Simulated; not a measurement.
# What other settings do to the phonons of CdBr2 (model cell, started as rutile)

Wanted: the effect of changed and faulty phonon settings on CdBr2 (model cell, started as rutile).

Program: an electronic-structure code. Level of theory: DFT PBE, scalar-relativistic, plane waves, PAW. Results are calculated unless marked as measured.

The structure was built from a prototype and need not be the compound's stable phase.

## 1. The structure

The structure is tetragonal, space group P4_2/mnm (No. 136). Conventional cell: a = 6.828 Å, b = 6.828 Å, c = 4.082 Å, α = 90.00°, β = 90.00°, γ = 90.00°. Nearest to Cd lie 6 Br at 2.75 to 2.98 Å. Nearest to Br lie 3 Cd at 2.75 to 2.98 Å. Farther neighbours and most contacts between anions are not listed.

## 2. Linear response at the zone centre

The cell comes from relaxations at this level that are not shown. The zone centre comes first: it holds the modes that light can see, as far as symmetry allows. The response to a homogeneous field gives the Born charges and the dielectric tensor, and its change with displacement the Raman tensors.

The input, input.yaml:

```yaml
crystal:
  lattice:
    - [6.827804342, 0.0, 0.0]
    - [0.0, 6.827804342, 0.0]
    - [0.0, 0.0, 4.0815411537]
  atoms:
    - { symbol: Cd, position: [0.0, 0.0, 0.0] }
    - { symbol: Cd, position: [0.5, 0.5, 0.5] }
    - { symbol: Br, position: [0.3085301342, 0.3085301342, 0.0] }
    - { symbol: Br, position: [0.6914698658, 0.6914698658, 0.0] }
    - { symbol: Br, position: [0.8085301342, 0.1914698658, 0.5] }
    - { symbol: Br, position: [0.1914698658, 0.8085301342, 0.5] }
kpoints:
  mp_grid: { grid: [4, 4, 6] }
hamiltonian:
  xc: pbe
scf:
  occupations: { method: fixed }
output:
  eigenvalues: true
phonons:
  method: dfpt
  dielectric: true
  rigid_motions: translations
  raman: true
```

The run is started by

```sh
> dft run input.yaml --threads 8 --pin off --max-ram 14336MiB --backend cpu --events-out ev --progress --plain --runs-dir out
```

Numbers of over 12 decimals in the logs are rounded to 6 here.

The log of the run:

```text
Engine: dft, aarch64-unknown-linux-gnu
Pseudopotentials: kind: paw
Pseudopotential: Cd, paw, valence charge 20, recommended cutoff 420 eV (normal), Cd.paw
Pseudopotential: Br, paw, valence charge 7, recommended cutoff 420 eV (normal), Br.paw
Functional definition: PBE
  parameter kappa = 0.804
  parameter beta = 0.066725
  exchange = pbe_x(kappa = kappa, mu = beta*pi^2/3)
  correlation = pbe_c(beta = beta)
Crystal: 6 atoms, lattice volume = 190.277 Å³
Basis set: ecut = 420 eV, 3753 PW (Γ), exchange–correlation on 96×96×60 points (8 copies of the dense FFT grid, shifted against one another)
Bands: 41, of which v1, the nominal top of the filled ones, is band 34 counted from 1 (33 counted from 0)
Symmetry: 16 space group operations
k-points: 52 of 96 (irreducible under 1 space group operation, time reversal used)
Non-local potential: Cd, projectors of the file, l = 0: 3, l = 1: 2, l = 2: 2, l = 3: 1
Non-local potential: Br, projectors of the file, l = 0: 2, l = 1: 2, l = 2: 2
PAW form: soft (Blöchl's): semilocal exchange-correlation on the pseudo side does not see the compensation charge
PAW one-centre angular grid: Cd, 590 points (default); XC on 64 Gauss nodes
PAW one-centre angular grid: Br, 110 points (default); XC on 64 Gauss nodes
Initial density: superposition of atomic densities (neutral atoms: chi_scale 0, normalization atom), corrected by the library's trained network
Initial wavefunctions: pseudopotential atomic-orbital guess
Functional: x = pbe(κ = 0.804, μ = 0.219515), c = pbe(β = 0.066725)
SCF iter   1: F=—  HF=-27646.597626 eV  |F-HF|=—  |Δ(HF+E_count)|=         —  Δρ=5.85e-4  dr2=4.80e-4  ethr=1.77e-3  ⟨swp⟩=5.5  Hψ=7450  notcnv=0  defer=256
preconditioner: auto → Resta (q_TF=auto, 2.298 Å⁻¹)  ε∞=3.8  [insulator: Δε(μ)=1.546 eV  Ē_g=11.641 eV  n_scr=38 (ndim 8)  ℏωp=19.4 eV  f_vac=0.133  ε∞_Penn≈3.8]
SCF iter   2: F=—  HF=-27646.599970 eV  |F-HF|=—  |Δ(HF+E_count)|=   2.34e-3  Δρ=4.53e-4  dr2=6.22e-4  ethr=7.06e-7  ⟨swp⟩=4.0  Hψ=6204  notcnv=0  defer=260
SCF iter   3: F=—  HF=-27646.599936 eV  |F-HF|=—  |Δ(HF+E_count)|=   3.42e-5  Δρ=2.92e-4  dr2=2.41e-4  ethr=7.06e-7  ⟨swp⟩=1.4  Hψ=2094  notcnv=0  defer=260
SCF iter   4: F=—  HF=-27646.599952 eV  |F-HF|=—  |Δ(HF+E_count)|=   1.61e-5  Δρ=4.93e-5  dr2=5.40e-6  ethr=3.54e-7  ⟨swp⟩=2.1  Hψ=2773  notcnv=0  defer=260
SCF iter   5: F=—  HF=-27646.599973 eV  |F-HF|=—  |Δ(HF+E_count)|=   2.08e-5  Δρ=3.09e-5  dr2=2.31e-6  ethr=7.93e-9  ⟨swp⟩=2.8  Hψ=3968  notcnv=0  defer=238
SCF iter   6: F=—  HF=-27646.599972 eV  |F-HF|=—  |Δ(HF+E_count)|=   4.21e-7  Δρ=9.96e-6  dr2=2.48e-7  ethr=3.39e-9  ⟨swp⟩=2.6  Hψ=3898  notcnv=0  defer=237
SCF iter   7: F=—  HF=-27646.599972 eV  |F-HF|=—  |Δ(HF+E_count)|=   5.45e-8  Δρ=1.61e-6  dr2=8.28e-9  ethr=3.65e-10  ⟨swp⟩=2.0  Hψ=2810  notcnv=0  defer=239
SCF iter   8: F=—  HF=-27646.599972 eV  |F-HF|=—  |Δ(HF+E_count)|=   5.25e-9  Δρ=2.81e-7  dr2=1.82e-10  ethr=1.22e-11  ⟨swp⟩=2.1  Hψ=3383  notcnv=0  defer=239
SCF iter   9: F=-27646.599972 eV  HF=-27646.599972 eV  |F-HF|=3.27e-11  |Δ(HF+E_count)|=  6.40e-10  Δρ=1.19e-7  dr2=5.28e-11  ethr=1.00e-12  ⟨swp⟩=16.4  Hψ=15762  notcnv=0
SCF 1 converged in 9 iterations: F = -27646.599972 eV  dr2 = 5.28e-11
  greatest PAW one-centre occupation: 1.000 electrons in one spin orbital (limit 2), on the Cd atom at site 1 (counted from 0), in its partial waves of l = 0
DFPT response loops at Γ: preconditioner auto → Resta (q_TF=auto, 2.298 Å⁻¹)  ε∞=6.2 (no band partly filled); β = 1.00, the filter's whole step (`scf.mixing.beta` (0.50) is not read by the response loops at its default; to damp them type it under 1.00, their step now; it binds the ground state too); Broyden in place of MSR1
── the response to a field inside a basis, on 6×6×8 k-points: an SCF that follows is theirs, and a resumed run solves both again ──
Bands: 35, of which v1, the nominal top of the filled ones, is band 34 counted from 1 (33 counted from 0)
k-points: 24
Initial density: handed on by an earlier stage of this run
Initial wavefunctions: pseudopotential atomic-orbital guess (no wavefunctions were taken with the density)
Eigensolver: Dense (24 Hₖ)
SCF iter   1: F=—  HF=-27646.507124 eV  |F-HF|=—  |Δ(HF+E_count)|=         —  Δρ=2.34e-4  dr2=3.66e-5  ethr=1.00e-1
preconditioner: auto → Resta (q_TF=auto, 2.298 Å⁻¹)  ε∞=6.0  [insulator: Δε(μ)=1.634 eV  Ē_g=8.641 eV  n_scr=38 (ndim 8)  ℏωp=19.4 eV  f_vac=0.134  ε∞_Penn≈6.0]
SCF iter   2: F=—  HF=-27646.507141 eV  |F-HF|=—  |Δ(HF+E_count)|=   1.75e-5  Δρ=1.05e-4  dr2=6.90e-6  ethr=5.38e-8
SCF iter   3: F=—  HF=-27646.507152 eV  |F-HF|=—  |Δ(HF+E_count)|=   1.06e-5  Δρ=3.55e-5  dr2=1.31e-6  ethr=1.01e-8
SCF iter   4: F=—  HF=-27646.507153 eV  |F-HF|=—  |Δ(HF+E_count)|=   1.30e-6  Δρ=4.84e-6  dr2=5.11e-8  ethr=1.92e-9
SCF iter   5: F=—  HF=-27646.507153 eV  |F-HF|=—  |Δ(HF+E_count)|=   8.19e-8  Δρ=9.50e-7  dr2=4.10e-9  ethr=7.52e-11
SCF iter   6: F=—  HF=-27646.507153 eV  |F-HF|=—  |Δ(HF+E_count)|=   6.44e-9  Δρ=2.94e-7  dr2=3.67e-10  ethr=6.03e-12
SCF iter   7: F=-27646.507153 eV  HF=-27646.507153 eV  |F-HF|=2.55e-11  |Δ(HF+E_count)|=  3.31e-10  Δρ=8.00e-8  dr2=2.36e-11  ethr=1.00e-12
SCF 1 converged in 7 iterations: F = -27646.507153 eV  dr2 = 2.36e-11
DFPT response loops at Γ: preconditioner auto → Resta (q_TF=auto, 2.298 Å⁻¹)  ε∞=6.1 (no band partly filled); β = 1.00, the filter's whole step (`scf.mixing.beta` (0.50) is not read by the response loops at its default; to damp them type it under 1.00, their step now; it binds the ground state too); Broyden in place of MSR1
DFPT response loops at Γ: mixed as the last ones told, above
WARN: field response: ε∞ stands inside a basis, on 6×6×8 points; the force constants stand on the 4×4×6 k-mesh, whose period is 10.40 times the interband length at k = (0.0000, 0.0000, 0.0000), direct gap 1.559 eV, under 14: take them and everything formed from them as unconverged, and compare with a denser kpoints.mp_grid
SCF converged after 9 iterations
Free energy (F): -27646.599972 eV
Harris-Foulkes:  -27646.599972 eV  (|F-HF|=3.27e-11)
Internal energy: -27646.599972 eV  (E = F + TS)
E sigma→0 (E₀):  -27646.599972 eV
Fermi energy:    3.305573 eV
--- Per-component energies (eV) ---
  E_band       = -1208.039035
  E_kinetic    = 1539.750743
  E_local      = -10123.417759  (includes V_loc(G=0)·N_el)
  E_nonlocal   = 350.956639
  E_hartree    = 4504.761918
  E_xc         = -1407.895466
  E_vxc        = -852.777684  (∫ρ·V_xc dr)
  E_paw        = -17156.543831  (= ΣΔE_a)
  E_vpaw       = -1132.074536  (= ΣTr[D̂ρ^β])
  E_aug_tail   = 0.000025  (compensation charges beyond the density's cutoff)
  E_ewald      = -5354.212242
  E_smearing   = -0.000000  (= −TS)
  E_closure    = 0.000000  (closes the sum)
  Σ components = -27646.599972   (vs F -27646.599972, Δ=0.00e0)
--- Band table (eV; the first three rows and the last of 52) ---
  k-point 0: bands = [... 30 lower, 2.9470, 3.0419, 3.0419, 3.3056, 4.8645, 7.9524, 8.8285, 8.8285, ... 3 higher]
  k-point 1: bands = [... 30 lower, 2.3901, 3.0341, 3.0341, 3.2004, 5.6354, 8.2468, 9.5881, 9.5894, ... 3 higher]
  k-point 2: bands = [... 30 lower, 2.0630, 2.8802, 2.8802, 2.9004, 6.4216, 7.8868, 9.8455, 10.4614, ... 3 higher]
  k-point 51: bands = [... 30 lower, 2.7498, 2.7498, 2.7536, 2.7536, 6.4171, 6.4171, 9.8231, 9.8231, ... 3 higher]
--- Phonons (Γ-DFPT): 4 representative perturbations + reference, on 52 of 96 k-points (Σ response iterations 12) ---
  k mesh reduced under 1 symmetry operation, with k and −k counted as one. Each operation leaves every solved perturbation unchanged. A smaller set is not considered because the run solves the response to a homogeneous field
  ASR residual: 1.227e-4 → 0.000e0 eV/Å²; symmetrization residual: 6.910e-6 eV/Å²
  ASR residual per site (eV/Å²): 7.26e-5 7.26e-5 1.23e-4 1.23e-4 1.23e-4 1.23e-4
  Γ frequencies (cm⁻¹): -9.55 0.00 0.00 0.00 23.51 23.51 41.41 57.92 71.60 71.60 77.72 77.72 123.26 131.98 139.92 148.76 148.76 160.44
  ε∞ (high-frequency dielectric tensor):
        4.363506     0.000000     0.000000
        0.000000     4.363506     0.000000
        0.000000     0.000000     4.663682
  softest optical mode at Γ: -9.55 cm⁻¹; the repairs (sum rule, projections) moved no ω² at Γ by more than (0.95 cm⁻¹)²
  Born effective charges Z* (e; rows j = field, columns β = displacement):
    site 0:
         2.59682    0.39665    0.00000
         0.39665    2.59682    0.00000
         0.00000    0.00000    2.92112
    site 1:
         2.59682   -0.39665    0.00000
        -0.39665    2.59682    0.00000
         0.00000    0.00000    2.92112
    site 2:
        -1.29841   -0.71763    0.00000
        -0.71763   -1.29841    0.00000
         0.00000    0.00000   -1.46056
    site 3:
        -1.29841   -0.71763    0.00000
        -0.71763   -1.29841    0.00000
         0.00000    0.00000   -1.46056
    site 4:
        -1.29841    0.71763    0.00000
         0.71763   -1.29841    0.00000
         0.00000    0.00000   -1.46056
    site 5:
        -1.29841    0.71763    0.00000
         0.71763   -1.29841    0.00000
         0.00000    0.00000   -1.46056
  Z* charge neutrality: 5.387e-3 e pre-enforcement
  solved inside a basis spanned on kpoints, on 6×6×8 k-points transformed towards the longest dipole: ε∞ is read to err by 2.1e-2, Z* by 2.9e-2 e (field_mesh: kpoints solves on kpoints); Z* is corrected for what the basis lacks
  Raman tensors (in the event stream and the table raman_tensors.tsv): an entry may err by 8.4e-2 Å², one of the second-order susceptibility by 3.0e-18 pm/V (basis, points and sum rule); their sum over the sites missed zero by 5.329e-15 Å² ahead of its enforcement
  optical modes at Γ without the LO–TO term, one row a degenerate level:
      ω (cm⁻¹)  modes    IR ((D/Å)²/amu)  static Raman (Å⁴/amu)  depolarisation
         -9.55      1             0.0000                 0.0837           0.750
         23.51      2             5.4487                 0.0000               —
         41.41      1             0.0000                 0.0000               —
         57.92      1             0.0000                 0.0000               —
         71.60      2             1.2516                 0.0000               —
         77.72      2             0.0000                14.3532           0.750
        123.26      1             0.0000               255.2685           0.024
        131.98      1             5.9662                 0.0000               —
        139.92      1             0.0000                 0.0000               —
        148.76      2             4.0484                 0.0000               —
        160.44      1             0.0000                 6.4465           0.750
  optical modes at Γ + LO–TO along q̂ = [1.0000, 0.0000, 0.0000]:
      ω (cm⁻¹)  modes    IR ((D/Å)²/amu)  static Raman (Å⁴/amu)  depolarisation
         -9.55      1             0.0000                 0.0837           0.750
         23.51      1             2.7243                 0.0000               —
         41.41      1             0.0000                 0.0000               —
         57.92      1             0.0000                 0.0000               —
         59.79      1             0.2687                 0.0000               —
         71.60      1             0.6258                 0.0000               —
         77.72      2             0.0000                14.3532           0.750
         91.73      1             1.3442                 0.0000               —
        123.26      1             0.0000               255.2685           0.024
        131.98      1             5.9662                 0.0000               —
        139.92      1             0.0000                 0.0000               —
        148.76      1             2.0242                 0.0000               —
        160.44      1             0.0000                 6.4465           0.750
        172.12      1             3.7614                 0.0000               —
  optical modes at Γ + LO–TO along q̂ = [0.0000, 1.0000, 0.0000]:
      ω (cm⁻¹)  modes    IR ((D/Å)²/amu)  static Raman (Å⁴/amu)  depolarisation
         -9.55      1             0.0000                 0.0837           0.750
         23.51      1             2.7243                 0.0000               —
         41.41      1             0.0000                 0.0000               —
         57.92      1             0.0000                 0.0000               —
         59.79      1             0.2687                 0.0000               —
         71.60      1             0.6258                 0.0000               —
         77.72      2             0.0000                14.3532           0.750
         91.73      1             1.3442                 0.0000               —
        123.26      1             0.0000               255.2685           0.024
        131.98      1             5.9662                 0.0000               —
        139.92      1             0.0000                 0.0000               —
        148.76      1             2.0242                 0.0000               —
        160.44      1             0.0000                 6.4465           0.750
        172.12      1             3.7614                 0.0000               —
  optical modes at Γ + LO–TO along q̂ = [0.0000, 0.0000, 1.0000]:
      ω (cm⁻¹)  modes    IR ((D/Å)²/amu)  static Raman (Å⁴/amu)  depolarisation
         -9.55      1             0.0000                 0.0837           0.750
         23.51      2             5.4487                 0.0000               —
         41.41      1             0.0000                 0.0000               —
         57.92      1             0.0000                 0.0000               —
         71.60      2             1.2516                 0.0000               —
         77.72      2             0.0000                14.3532           0.750
        123.26      1             0.0000               255.2685           0.024
        139.92      1             0.0000                 0.0000               —
        148.76      2             4.0484                 0.0000               —
        160.44      1             0.0000                 6.4465           0.750
        178.21      1             5.9662                 0.0000               —
```

The job ended after 2.5 min (8 threads of Arm Neoverse V2, shared host; peak memory 2.9 GiB; 19 min of CPU time).

Reading the cycles: dr2 is the Hartree energy of the density residual (eV), the measure of convergence; HF is the Harris–Foulkes estimate of the energy, which meets the free energy F at convergence.

Numbers from this step:

```yaml
gap_on_the_k_mesh: 1.559 eV
volume_per_atom: 31.71 Å³
sum_rule_residual_before_enforcement: 1.23e-4 eV/Å²
miss_of_the_charge_sum_rule: 0.005387 e
estimated_error_of_the_dielectric_tensor: 0.02098
estimated_error_of_the_born_charges: 0.02917 e
point_group: 4/mmm
highest_optical_mode_at_the_zone_centre_no_lo_to_term: 160.4 cm⁻¹
lowest_optical_zone_centre_mode: -9.55 cm⁻¹
mean_high_frequency_dielectric_constant: 4.464
largest_born_charge_third_of_the_trace: 2.705 e
top_of_the_zone_centre_spectrum_with_the_field: 178.2 cm⁻¹
```

Without the LO-TO term. Patterns of degenerate modes are one choice out of their space. Modes at Γ, with each element's share of the kinetic energy (negative means imaginary):

```
mode  frequency (cm⁻¹)  symmetry  Cd %  Br %
   1              -9.6       B1g     0   100
   2               0.0  acoustic    41    59
   3               0.0  acoustic    41    59
   4               0.0  acoustic    41    59
   5              23.5        Eu    57    43
   6              23.5        Eu    57    43
   7              41.4       B1u    58    42
   8              57.9       A2g     0   100
   9              71.6        Eu    44    56
  10              71.6        Eu    44    56
  11              77.7        Eg     0   100
  12              77.7        Eg     0   100
  13             123.3       A1g     0   100
  14             132.0       A2u    59    41
  15             139.9       B1u    42    58
  16             148.8        Eu    58    42
  17             148.8        Eu    58    42
  18             160.4       B2g     0   100
```

Displacements in mode 6 (23.5 cm⁻¹), the largest set to 1:
```
Cd1  0.29 -0.21  0.00
Cd2  1.00 -0.98  0.00
Br3 -0.74  0.73  0.00
Br4 -0.74  0.73  0.00
Br5 -0.17  0.11  0.00
Br6 -0.17  0.11  0.00
```

Displacements in mode 15 (139.9 cm⁻¹), the largest set to 1:
```
Cd1  0.00  0.00  1.00
Cd2  0.00  0.00 -1.00
Br3  0.00  0.00  0.98
Br4  0.00  0.00  0.98
Br5  0.00  0.00 -0.98
Br6  0.00  0.00 -0.98
```

Before it was imposed, the acoustic sum rule was missed by 1.2e-4 eV/Å² and the charge sum rule by 0.0054 e. Small misses are needed for a sound result but don't prove that mesh and cutoff are converged. The lowest optical mode is slightly imaginary, 9.6i cm⁻¹, too near zero to call.

The log warns of the k mesh: “the force constants stand on the 4×4×6 k-mesh, whose period is 10.40 times the interband length at k = (0.0000, 0.0000, 0.0000), direct gap 1.559 eV, under 14: take them and everything formed from them as unconverged”.

(Part 1 of 3 ends here.)

[Logs are printed without paths, hosts, clocks, repeated set-up lines and the standing remarks that a program may print on its own settings, such as how far it seeks lower states.]

[Hosts, paths, dates, database ids (printed as entryN), source tags and the programs' standing remarks are cut or masked in the printed files.]
